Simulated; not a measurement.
Entries from a set of simulations; values are calculated unless marked as measured.

```json
{"subject": "GaSb (model cell, started as rocksalt type): relaxing the cell for a phonon run", "lattice_ang": [[-0.0, 2.8226, 2.8226], [2.8226, -0.0, 2.8226], [2.8226, 2.8226, -0.0]], "atoms": [["Ga", 0.0, 1.0, 1.0], ["Sb", 0.5, 0.5, 0.5]], "method": "DFT LDA, scalar-relativistic, plane waves, PAW", "program": "unnamed code", "settings_of_one_run": "cutoff 420 eV, 12×12×12 k-mesh, Methfessel-Paxton occupations, smearing width 0.15 eV", "cost": "3 runs, 5 s in all on 4 threads of AMD EPYC 9R45 (Zen 5), shared host (the runs of this entry)", "notes": "The structure was built from a prototype and need not be the compound’s stable phase. Spin-orbit coupling is left out, which can matter for the heavy elements here. The starting cell was built on a prototype and not taken from a measurement, so the phase need not exist.", "results": {"space_group_after_relaxation_within_0p01_a": "Fm-3m", "lattice_constant_a": "5.645 Å", "lattice_constant_b": "5.645 Å", "lattice_constant_c": "5.645 Å", "volume_per_atom": "22.5 Å³"}}
```

[Logs are printed without paths, hosts, clocks, repeated set-up lines and the standing remarks that a program may print on its own settings, such as how far it seeks lower states.]

[Hosts, paths, dates, database ids (printed as entryN), source tags and the programs' standing remarks are cut or masked in the printed files.]
